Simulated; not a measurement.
# 1T-CdClI bilayer (like faces together) in a perpendicular field

Aim: how the 1T-CdClI bilayer (like faces together) screens a field along its normal, and what the field does to its bands. A positive field points along +c.

Program: an electronic-structure code. Level of theory: plane-wave DFT, PBE-D3(BJ), built-in PAW, in the first sound run; inputs show where later runs differ. Results are calculated unless marked as measured.

This is a report of a sequence of runs, with most program output left out.

## Step 1: Starting point

The cell holds 6 atoms: 2 I, 2 Cd and 2 Cl. Cell: a = 4.120 Å, b = 4.120 Å, c = 46.559 Å, α = 90.0°, β = 90.0°, γ = 120.0°. Regions: layer 1: 1T-CdClI, 3 atoms (1 I, 1 Cd and 1 Cl); layer 2: 1T-CdClI, 3 atoms (1 I, 1 Cd and 1 Cl). Vacuum lies along c.

## Step 2: Relaxation

The starting cell is a guess, so the in-plane lattice and the atoms are relaxed first, with the slab cut off from its images along the normal.

Input file input.yaml:

```yaml
crystal:
  lattice:
    - [4.12, 0.0, 0.0]
    - [-2.06, 3.5680246636, 0.0]
    - [0.0, 0.0, 46.5588025837]
  atoms:
    - { symbol: I, position: [0.6666666667, 0.3333333333, 0.4166773827] }
    - { symbol: Cd, position: [0.0, 0.0, 0.4474980658] }
    - { symbol: Cl, position: [0.3333333333, 0.6666666667, 0.4667087658] }
    - { symbol: I, position: [0.0, 0.0, 0.5833226173] }
    - { symbol: Cd, position: [0.3333333333, 0.6666666667, 0.5525019342] }
    - { symbol: Cl, position: [0.6666666667, 0.3333333333, 0.5332912342] }
  periodic: [true, true, false]
kpoints:
  mp_grid: { grid: [12, 12, 1] }
hamiltonian:
  xc: pbe
  dispersion: d3bj
scf:
  occupations: { method: fermi_dirac, width: 0.05 }
  convergence: { dr2_threshold: 1.0e-09 }
relax:
  f_tol: 0.004
  max_steps: 90
  cell: {}
output:
  write_potential: true
  write_density: true
  volumetric_format: npy
```

Run with:

```bash
$ dft run input.yaml --threads 4 --pin off --max-ram 6144MiB --backend cpu --events-out ev --progress --plain --runs-dir out
```

Elapsed: 2.2 min, on 4 threads of Arm Neoverse V2, shared host; peak memory 1.3 GiB; 8.6 min of CPU time.

Relaxation path:

```csv
step,energy less that of the first step (eV),largest force component (eV/Å),volume (Å³)
1,0.0000,2.5816,684.43
2,-1.4381,1.0821,698.05
3,-1.7531,0.1950,687.96
4,-1.7917,0.1595,683.77
5,-1.7976,0.0688,681.88
6,-1.8022,0.0136,677.46
7,-1.8038,0.0102,672.49
8,-1.8039,0.0028,671.84
9*,-1.8033,0.0027,671.84
```

Relaxation steps marked * repeat the geometry before them on a plane-wave basis chosen anew for their cell, so energy and pressure can jump there.

Forces are held to the 6 operations that the run works with; a distortion that breaks them can't arise in this run.

```csv
cell as run,before,after,change
a (Å),4.120,4.082,-0.9 %
b (Å),4.120,4.082,-0.9 %
```

The atoms that moved most (Å, along periodic axes as changes of fractional coordinates times the final cell, across vacuum about the mean position):

```csv
atom,dx,dy,dz,length
I4,0.000,0.000,0.679,0.679
I1,0.000,0.000,-0.679,0.679
Cd2,0.000,0.000,-0.314,0.314
Cd5,0.000,0.000,0.314,0.314
Cl6,0.000,0.000,-0.133,0.133
Cl3,0.000,0.000,0.133,0.133
```

The relaxed structure:

```cif
data_structure
_symmetry_space_group_name_H-M 'P 1'
_symmetry_Int_Tables_number 1
_cell_length_a 4.0819
_cell_length_b 4.0819
_cell_length_c 46.5588
_cell_angle_alpha 90.000
_cell_angle_beta 90.000
_cell_angle_gamma 120.000
_cell_volume 671.84
loop_
_atom_site_label
_atom_site_type_symbol
_atom_site_fract_x
_atom_site_fract_y
_atom_site_fract_z
_atom_site_occupancy
I1 I 0.66667 0.33333 0.40210 1
Cd2 Cd 0.00000 0.00000 0.44076 1
Cl3 Cl 0.33333 0.66667 0.46957 1
I4 I 0.00000 0.00000 0.59790 1
Cd5 Cd 0.33333 0.66667 0.55924 1
Cl6 Cl 0.66667 0.33333 0.53043 1
```

This step gave:

| Item | Value |
| --- | --- |
| gap on the k-mesh | 2.209 eV |

The lattice constant a goes from 4.120 to 4.082 Å.

## Step 3: Atoms held, field 0

A sawtooth potential applies the field, turning back in the middle of the vacuum. With the dipole correction the typed value is the field outside the slab. The induced dipole is small, so the SCF threshold is tight.

The cell differs from the one that the last finished run ended in (c 46.559 → 27.116 Å).

Input file input.yaml:

```yaml
crystal:
  lattice:
    - [4.0819264209, 0.0, 0.0]
    - [-2.0409632104, 3.5350519769, 0.0]
    - [0.0, 0.0, 27.1163477498]
  atoms:
    - { symbol: I, position: [0.6666666667, 0.3333333333, 0.3319031045] }
    - { symbol: Cd, position: [0.0, 0.0, 0.3982777641] }
    - { symbol: Cl, position: [0.3333333333, 0.6666666667, 0.4477503031] }
    - { symbol: I, position: [0.0, 0.0, 0.6680968955] }
    - { symbol: Cd, position: [0.3333333333, 0.6666666667, 0.6017169192] }
    - { symbol: Cl, position: [0.6666666667, 0.3333333333, 0.5522427986] }
kpoints:
  mp_grid: { grid: [12, 12, 1] }
  band_path:
    path: [[0, 0, 0], [0.5, 0, 0], [0.33333333, 0.33333333, 0], [0, 0, 0]]
    npoints: 16
hamiltonian:
  xc: pbe
  dispersion: d3bj
scf:
  occupations: { method: fermi_dirac, width: 0.05 }
  convergence: { dr2_threshold: 1.0e-10 }
efield:
  axis: 3
  dipole_correction: true
  ramp_position: 0.97
  ramp_width: 0.06
  amplitude: 0
output:
  dos: { projected: true, e_range: [-6, 5] }
  bader: true
  write_potential: true
  write_density: true
  volumetric_format: npy
  elf: true
```

Run time: 27 s. Hardware: 4 threads; peak memory 1.1 GiB.

Numbers from this step:

- dipole along the normal: -0.002832 e·Å
- gap along the path: 2.209 eV
- smallest direct gap along the path: 2.209 eV
- step between the vacuum levels: 0.03551 eV
- ionisation energy, upper face: 6.048 eV
- electron affinity, upper face: 3.838 eV
- ionisation energy, lower face: 6.012 eV
- gap, the smaller of path and mesh: 2.209 eV

Running mean over a fixed 2.7 Å (it still follows the layers) of the planar mean; the ramp of the sawtooth is left out. The electron's electrostatic potential energy less the Fermi level by z:

```csv
z (Å),electron's electrostatic potential energy less the Fermi level (eV)
3.5,4.86
4.0,4.86
4.5,4.86
5.0,4.86
5.5,4.85
6.0,4.81
6.5,4.64
7.0,3.93
7.5,2.73
8.0,1.50
8.5,0.134
9.0,-1.15
9.5,-2.38
10.0,-2.95
10.5,-3.42
11.0,-3.80
11.5,-3.52
12.0,-2.18
12.5,-0.494
13.0,0.849
13.5,1.39
14.0,1.07
14.5,-0.123
15.0,-1.76
15.5,-3.26
16.0,-3.78
16.5,-3.50
17.0,-3.00
17.5,-2.54
18.0,-1.43
18.5,-0.130
19.0,1.22
19.5,2.49
20.0,3.70
20.5,4.58
21.0,4.83
21.5,4.88
22.0,4.89
22.5,4.90
23.0,4.90
23.5,4.90
24.0,4.90
```

The density of states has structure finer than the step of the table below, so its rows give means over 0.2 eV, whole bins alone (the curve runs from -6 to 3.04 eV). Peaks (eV: height): -5.45: 15.7, -4.37: 13.6, -3.46: 12.3, -2.39: 14.5, -2.28: 15.6, -2.11: 18.8, 1.99: 17.4.

The density of states by energy, zero at the Fermi level of the run, which the smearing sets inside the gap; means over each step:

energy (eV), density of states (states/eV a cell) and a bar:
```
     -5.8        0.0 
     -5.6        1.8 #####
     -5.4        8.3 #######################
     -5.2        4.0 ###########
     -5.0        4.1 ###########
     -4.8        0.9 ###
     -4.6        3.7 ##########
     -4.4        7.7 #####################
     -4.2        3.7 ##########
     -4.0        5.9 ################
     -3.8        6.7 ##################
     -3.6        7.4 ####################
     -3.4       10.4 #############################
     -3.2        6.7 ###################
     -3.0        3.1 ########
     -2.8        3.3 #########
     -2.6        2.8 ########
     -2.4        9.7 ###########################
     -2.2       10.9 ##############################
     -2.0        6.3 #################
     -1.8        5.7 ################
     -1.6        4.0 ###########
     -1.4        2.9 ########
     -1.2        1.3 ####
     -1.0        0.0 
     -0.8        0.0 
     -0.6        0.0 
     -0.4        0.0 
     -0.2        0.0 
      0.0        0.0 
      0.2        0.0 
      0.4        0.0 
      0.6        0.0 
      0.8        0.0 
      1.0        0.0 
      1.2        0.2 #
      1.4        0.7 ##
      1.6        3.2 #########
      1.8        5.8 ################
      2.0       10.0 ############################
      2.2        0.1 
      2.4        0.0
```

Projected DOS per atom over height of the atomic layer and energy from the Fermi level. Layers: I Cd Cl Cl Cd I from below.

Ten even steps from '_' (0.00 states/eV) to '@' (3.32 states/eV), each cell a mean:
```
____________
____________
..==....++..
..--____::__
____________
____________
____________
____________
____________
____________
::________::
**________**
@@__::::__@@
**__::::__++
::__::::__::
--__%%%%__--
::__%%##__..
::__==++__::
::__==--__::
....::::....
..--====::..
____________
```
Columns: height of the atomic layer (Å) from 9 to 18.1 (not evenly spaced); rows upwards: energy from the Fermi level (eV) from -5.96 to 3.04.

The electronic bands at the labelled points (eV, zero at the Fermi level of the run, which the smearing sets inside the gap):

```csv
point,band 41,band 42,band 43,band 44,band 45,band 46,band 47,band 48
Γ,-1.19,-1.19,-1.15,-1.15,1.06,1.60,3.53,3.59
halfway,-2.50,-2.28,-1.51,-1.47,1.92,2.01,3.90,4.18
M,-2.21,-2.10,-1.75,-1.69,1.40,1.50,3.97,4.15
halfway,-2.32,-2.23,-2.11,-2.05,1.79,1.84,4.68,4.87
K,-2.62,-2.61,-2.05,-2.04,2.02,2.06,4.87,4.91
halfway,-2.39,-2.34,-1.85,-1.75,2.07,2.11,4.40,4.58
Γ,-1.19,-1.19,-1.15,-1.15,1.06,1.60,3.53,3.59
```

Electrostatic potential energy in the ca plane at fractional y = 0.000, with atoms of Cd and I within 0.2 Å of it. With pseudopotentials it is smooth inside the atoms' cores, unlike the true potential.

Ten even steps from '0' (-21 eV) to '9' (6 eV), each cell a mean:
```
99999999999999999999973000027899999999999731
99999999999999999999986100158999999999999861
99999999999999999999887644578999999999988886
99999999999999999988788888888999999998887888
99999999999999999987678899988899999988777788
99999999999999999876678999988899999888776788
99999999999999999987778888888999999988877788
99999999999999999998888766788999999999888887
99999999999999999999987411368999999999998873
99999999999999999999984000037899999999999840
99999999999999999999972000016899999999999732
```
Columns run along c (16.0 Å, from fractional 0.07 to 0.66 of the cell; values clipped at the 3rd and 97th percentile), rows up along a (4.1 Å). Atoms in or near the plane, at fractional coordinates: Cd at (0.40, 0.00).

Valence density in the ca plane at fractional y = 0.000, with atoms of Cd and I within 0.2 Å of it. It is the smooth field of the valence electrons, not physical close to the nuclei.

Ten steps, logarithmic in the rise over the least value, from '0' (0 e/Å³) to '9' (23 e/Å³), each cell a mean:
```
00000000000000000147986200000000000001368863
00000000000000000125663100000000000001245532
00000000000000011112221100000000000001122221
00000000000000111110011110000000111111111110
00000000000001121110001111000001111111000000
00000000000001122110001111000011111111000000
00000000000001111110001111000001111111011000
00000000000000111111111100000000000001112211
00000000000000000113442100000000000001234321
00000000000000000136875200000000000001357742
00000000000000000158996200000000000012379963
```
Columns run along c (16.0 Å, from fractional 0.13 to 0.72 of the cell), rows up along a (4.1 Å). Atoms in or near the plane, at fractional coordinates: Cd at (0.40, 0.00), I at (0.67, 0.00).

ELF in the ca plane at fractional y = 0.000, with atoms of Cd and I within 0.2 Å of it. It is the smooth field of the valence electrons, not physical close to the nuclei.

Ten even steps from '0' (0.00) to '9' (0.86), each cell a mean:
```
00000000000000001136875210000000000157642358
00000000000001122124553100000000000137765678
00000000000134555312221122100022210014787888
00000000001357887631112455300146531111467776
00000000012578888752014777410267741111122221
00000000012578888852014787510268741111111100
00000000002468888741113576400157631111245543
00000000001246776421111244200134421113678888
00000000000012333213332111000001100026877788
00000000000000011135764200000000000147753468
00000000000000001147985210000000000157634357
```
Columns run along c (16.0 Å, from fractional 0.13 to 0.72 of the cell), rows up along a (4.1 Å). Atoms in or near the plane, at fractional coordinates: Cd at (0.40, 0.00), I at (0.67, 0.00).

The gap is 2.21 eV, with the valence edge 6.05 eV and the conduction edge 3.84 eV under the upper vacuum level. Spin-orbit coupling, left out in this run, matters for the bands of elements this heavy.

## Step 4: Atoms held, field 0.1 V/Å

Edit input.yaml of step 3 so:

```diff
@@ -28,6 +28,4 @@
   ramp_width: 0.06
-  amplitude: 0
+  amplitude: 0.1
 output:
-  dos: { projected: true, e_range: [-6, 5] }
-  bader: true
   write_potential: true
@@ -35,2 +33 @@
   volumetric_format: npy
-  elf: true
```

Wall time 21 s (4 threads); peak memory 0.99 GiB; 81 s of CPU time.

The dipole is 0.0715 e·Å, 0.0743 e·Å from its value without field, and the gap 2.076 eV.

## Step 5: Single point, field -0.1 V/Å

Edit input.yaml of step 4 so:

```diff
@@ -28,3 +28,3 @@
   ramp_width: 0.06
-  amplitude: 0.1
+  amplitude: -0.1
 output:
```

It took 20 s on 4 threads; peak memory 0.98 GiB; 80 s of CPU time.

The dipole is -0.0772 e·Å, -0.0743 e·Å from its value without field, and the gap 2.126 eV.

## Step 6: Single point, field 0.5 V/Å

Edit input.yaml of step 5 so:

```diff
@@ -28,3 +28,3 @@
   ramp_width: 0.06
-  amplitude: -0.1
+  amplitude: 0.5
 output:
```

The job ended after 22 s (4 threads; peak memory 0.98 GiB).

The dipole is 0.369 e·Å, 0.372 e·Å from its value without field, and the gap 1.374 eV.

## Step 7: Single point, field -0.3 V/Å

Edit input.yaml of step 6 so:

```diff
@@ -28,4 +28,6 @@
   ramp_width: 0.06
-  amplitude: 0.5
+  amplitude: -0.3
 output:
+  dos: { projected: true, e_range: [-6, 5] }
+  bader: true
   write_potential: true
@@ -33 +35,2 @@
   volumetric_format: npy
+  elf: true
```

Run time: 28 s. Hardware: 4 threads; peak memory 1.1 GiB.

The dipole is -0.226 e·Å, -0.223 e·Å from its value without field, and the gap 1.815 eV.

## Step 8: Response, atoms held

This step: plane-wave DFT, PBE-D3(BJ), built-in PAW; response to a field along the normal, atoms held.

The dipoles give the slope, and the difference of two potentials shows where the field is screened.

Numbers from this step:

| Quantity | Value |
| --- | --- |
| equivalent conductor thickness p/(ε₀AE) | 9.321 Å |
| distance between the outer atoms | 9.116 Å |

Dipole of the cell against applied field:

```csv
applied field (V/Å),dipole of the cell (e·Å)
-0.300,-0.226
-0.100,-0.0772
0.000,-0.00283
0.100,0.0715
0.500,0.369
```

Local field over the applied field, running mean. From the potentials at -0.1 and 0.1 V/Å; running mean over 2.5 Å. The local field over applied field by z:

z (Å), local field over applied field and a bar from the least value:
```
      4.5      0.999 ##############################
      5.0      0.995 ##############################
      5.5      0.986 ##############################
      6.0      0.959 #############################
      6.5      0.896 ##########################
      7.0      0.775 ######################
      7.5      0.613 #################
      8.0      0.436 ###########
      8.5      0.273 #####
      9.0      0.159 #
      9.5      0.120 
     10.0      0.129 
     10.5      0.152 #
     11.0      0.181 ##
     11.5      0.222 ###
     12.0      0.285 ######
     12.5      0.371 #########
     13.0      0.448 ###########
     13.5      0.479 ############
     14.0      0.460 ############
     14.5      0.392 #########
     15.0      0.304 ######
     15.5      0.234 ####
     16.0      0.190 ##
     16.5      0.158 #
     17.0      0.133 
     17.5      0.120 
     18.0      0.143 #
     18.5      0.240 ####
     19.0      0.396 #########
     19.5      0.572 ###############
     20.0      0.740 #####################
     20.5      0.873 ##########################
     21.0      0.949 ############################
     21.5      0.982 #############################
     22.0      0.994 ##############################
     22.5      0.998 ##############################
     23.0      0.999 ##############################
```

The induced electron density oscillates, so the rows of the table below give means over windows of 2.97 Å about each position, cut where the curve ends. Its maxima inside the range that stand out by 2 % of the span (Å: e/Å³ per V/Å): 7.9: 0.00354, 11.3: 5.8e-4, 14.3: 0.00259, 17.1: 0.00124. Its minima: 10.0: -0.00125, 12.9: -0.00259, 16.0: -5.8e-4, 19.2: -0.00354.

Electrons, planar mean, per unit field. The induced electron density by z; means over each step:

```csv
z (Å),induced electron density (e/Å³ per V/Å)
5.58,2.7e-4
8.55,0.00138
11.52,-7.5e-4
14.49,5.9e-4
17.46,-1.6e-4
20.43,-0.00131
```

The smaller of the gaps on the path and on the k-mesh, counted as 0 under 0.03 eV. The gap by applied field:

```csv
applied field (V/Å),gap (eV)
-0.300,1.82
-0.100,2.13
0.000,2.21
0.100,2.08
0.500,1.37
```

By hand: between -0.1 and 0.1 V/Å the dipole changes by 0.1487 e·Å, a slope of 0.7433 e·Å²/V. A perfect conductor of thickness t has p = ε₀AEt, so t = 180.95 × 0.7433 / 14.430 = 9.32 Å (e/ε₀ = 180.95 V·Å, A in Å²).

The induced dipole is that of a conductor 9.32 Å thick.

## Step 9: Field on, atoms free, field 0.1 V/Å

This step: plane-wave DFT, PBE-D3(BJ), built-in PAW.

Now the atoms may follow the field. A weak field makes forces of meV/Å to tens of meV/Å, so the force tolerance is set well below the usual one.

Edit input.yaml of step 7 so:

```diff
@@ -14,5 +14,2 @@
   mp_grid: { grid: [12, 12, 1] }
-  band_path:
-    path: [[0, 0, 0], [0.5, 0, 0], [0.33333333, 0.33333333, 0], [0, 0, 0]]
-    npoints: 16
 hamiltonian:
@@ -28,6 +25,7 @@
   ramp_width: 0.06
-  amplitude: -0.3
+  amplitude: 0.1
+relax:
+  f_tol: 0.001
+  max_steps: 60
 output:
-  dos: { projected: true, e_range: [-6, 5] }
-  bader: true
   write_potential: true
@@ -35,2 +33 @@
   volumetric_format: npy
-  elf: true
```

Elapsed: 27 s, on 4 threads; peak memory 0.81 GiB; 1.8 min of CPU time.

Relaxation path:

```csv
step,energy less that of the first step (eV),largest force component (eV/Å)
1,0.0000,0.0458
2,-0.0003,0.0206
3,-0.0003,0.0059
4,-0.0003,0.0002
```

Forces are held to the 6 operations that the run works with; a distortion that breaks them can't arise in this run.

The relaxed structure:

```xyz
6
Lattice="4.0819 0.0000 0.0000 -2.0410 3.5351 0.0000 0.0000 0.0000 27.1163" Properties=species:S:1:pos:R:3
I     2.0410    1.1784    8.9971
Cd    0.0000    0.0000   10.8024
Cl    0.0000    2.3567   12.1358
I     0.0000    0.0000   18.1173
Cd    0.0000    2.3567   16.3228
Cl    2.0410    1.1784   14.9733
```

This step gave:

| Quantity | Value |
| --- | --- |
| gap on the k-mesh | 2.124 eV |
| dipole along the normal | 0.07786 e·Å |

The relaxation took 4 steps and lowered the energy by 3.2e-4 eV; the largest force on the free atoms ends at 2.3e-4 eV/Å.

The dipole is 0.0779 e·Å, 0.0807 e·Å from its value without field, and the gap on the mesh 2.124 eV.

## Step 10: Field on, atoms free, field -0.1 V/Å

The opposite sign, again from the field-free geometry; the difference of the two cancels what relaxes without a field.

Edit input.yaml of step 9 so:

```diff
@@ -25,3 +25,3 @@
   ramp_width: 0.06
-  amplitude: 0.1
+  amplitude: -0.1
 relax:
```

Run time: 28 s. Hardware: 4 threads; peak memory 0.83 GiB; 1.8 min of CPU time.

The steps of the relaxation:

```csv
step,energy less that of the first step (eV),largest force component (eV/Å)
1,0.0000,0.0459
2,-0.0003,0.0180
3,-0.0003,0.0053
4,-0.0003,0.0007
```

The run keeps the 6 symmetry operations that it works with, so distortions that break them were not tested.

Final coordinates:

```xyz
6
Lattice="4.0819 0.0000 0.0000 -2.0410 3.5351 0.0000 0.0000 0.0000 27.1163" Properties=species:S:1:pos:R:3
I     2.0410    1.1784    8.9997
Cd    0.0000    0.0000   10.7942
Cl    0.0000    2.3567   12.1432
I     0.0000    0.0000   18.1187
Cd    0.0000    2.3567   16.3133
Cl    2.0410    1.1784   14.9797
```

Numbers from this step:

```yaml
gap_on_the_k_mesh: 2.170 eV
dipole_along_the_normal: -0.08331 e·Å
```

The relaxation took 4 steps and lowered the energy by 3.1e-4 eV; the largest force on the free atoms ends at 6.7e-4 eV/Å.

The dipole is -0.0833 e·Å, -0.0805 e·Å from its value without field, and the gap on the mesh 2.170 eV.

[end of part 1 of 2]

[Logs are printed without paths, hosts, clocks, repeated set-up lines and the standing remarks that a program may print on its own settings, such as how far it seeks lower states.]

[Hosts, paths, dates, database ids (printed as entryN), source tags and the programs' standing remarks are cut or masked in the printed files.]

[Maps of the electrostatic potential energy from the program leave out the sawtooth potential of an applied field or a dipole correction, so their vacuum need not be flat; planar profiles and work functions include it.]

[The density of states shown here was stored with 400 of the rows of the run's finer table, so its peaks can read low, often by over a quarter, or be missed, and its means over a window can be off by a tenth or more.]
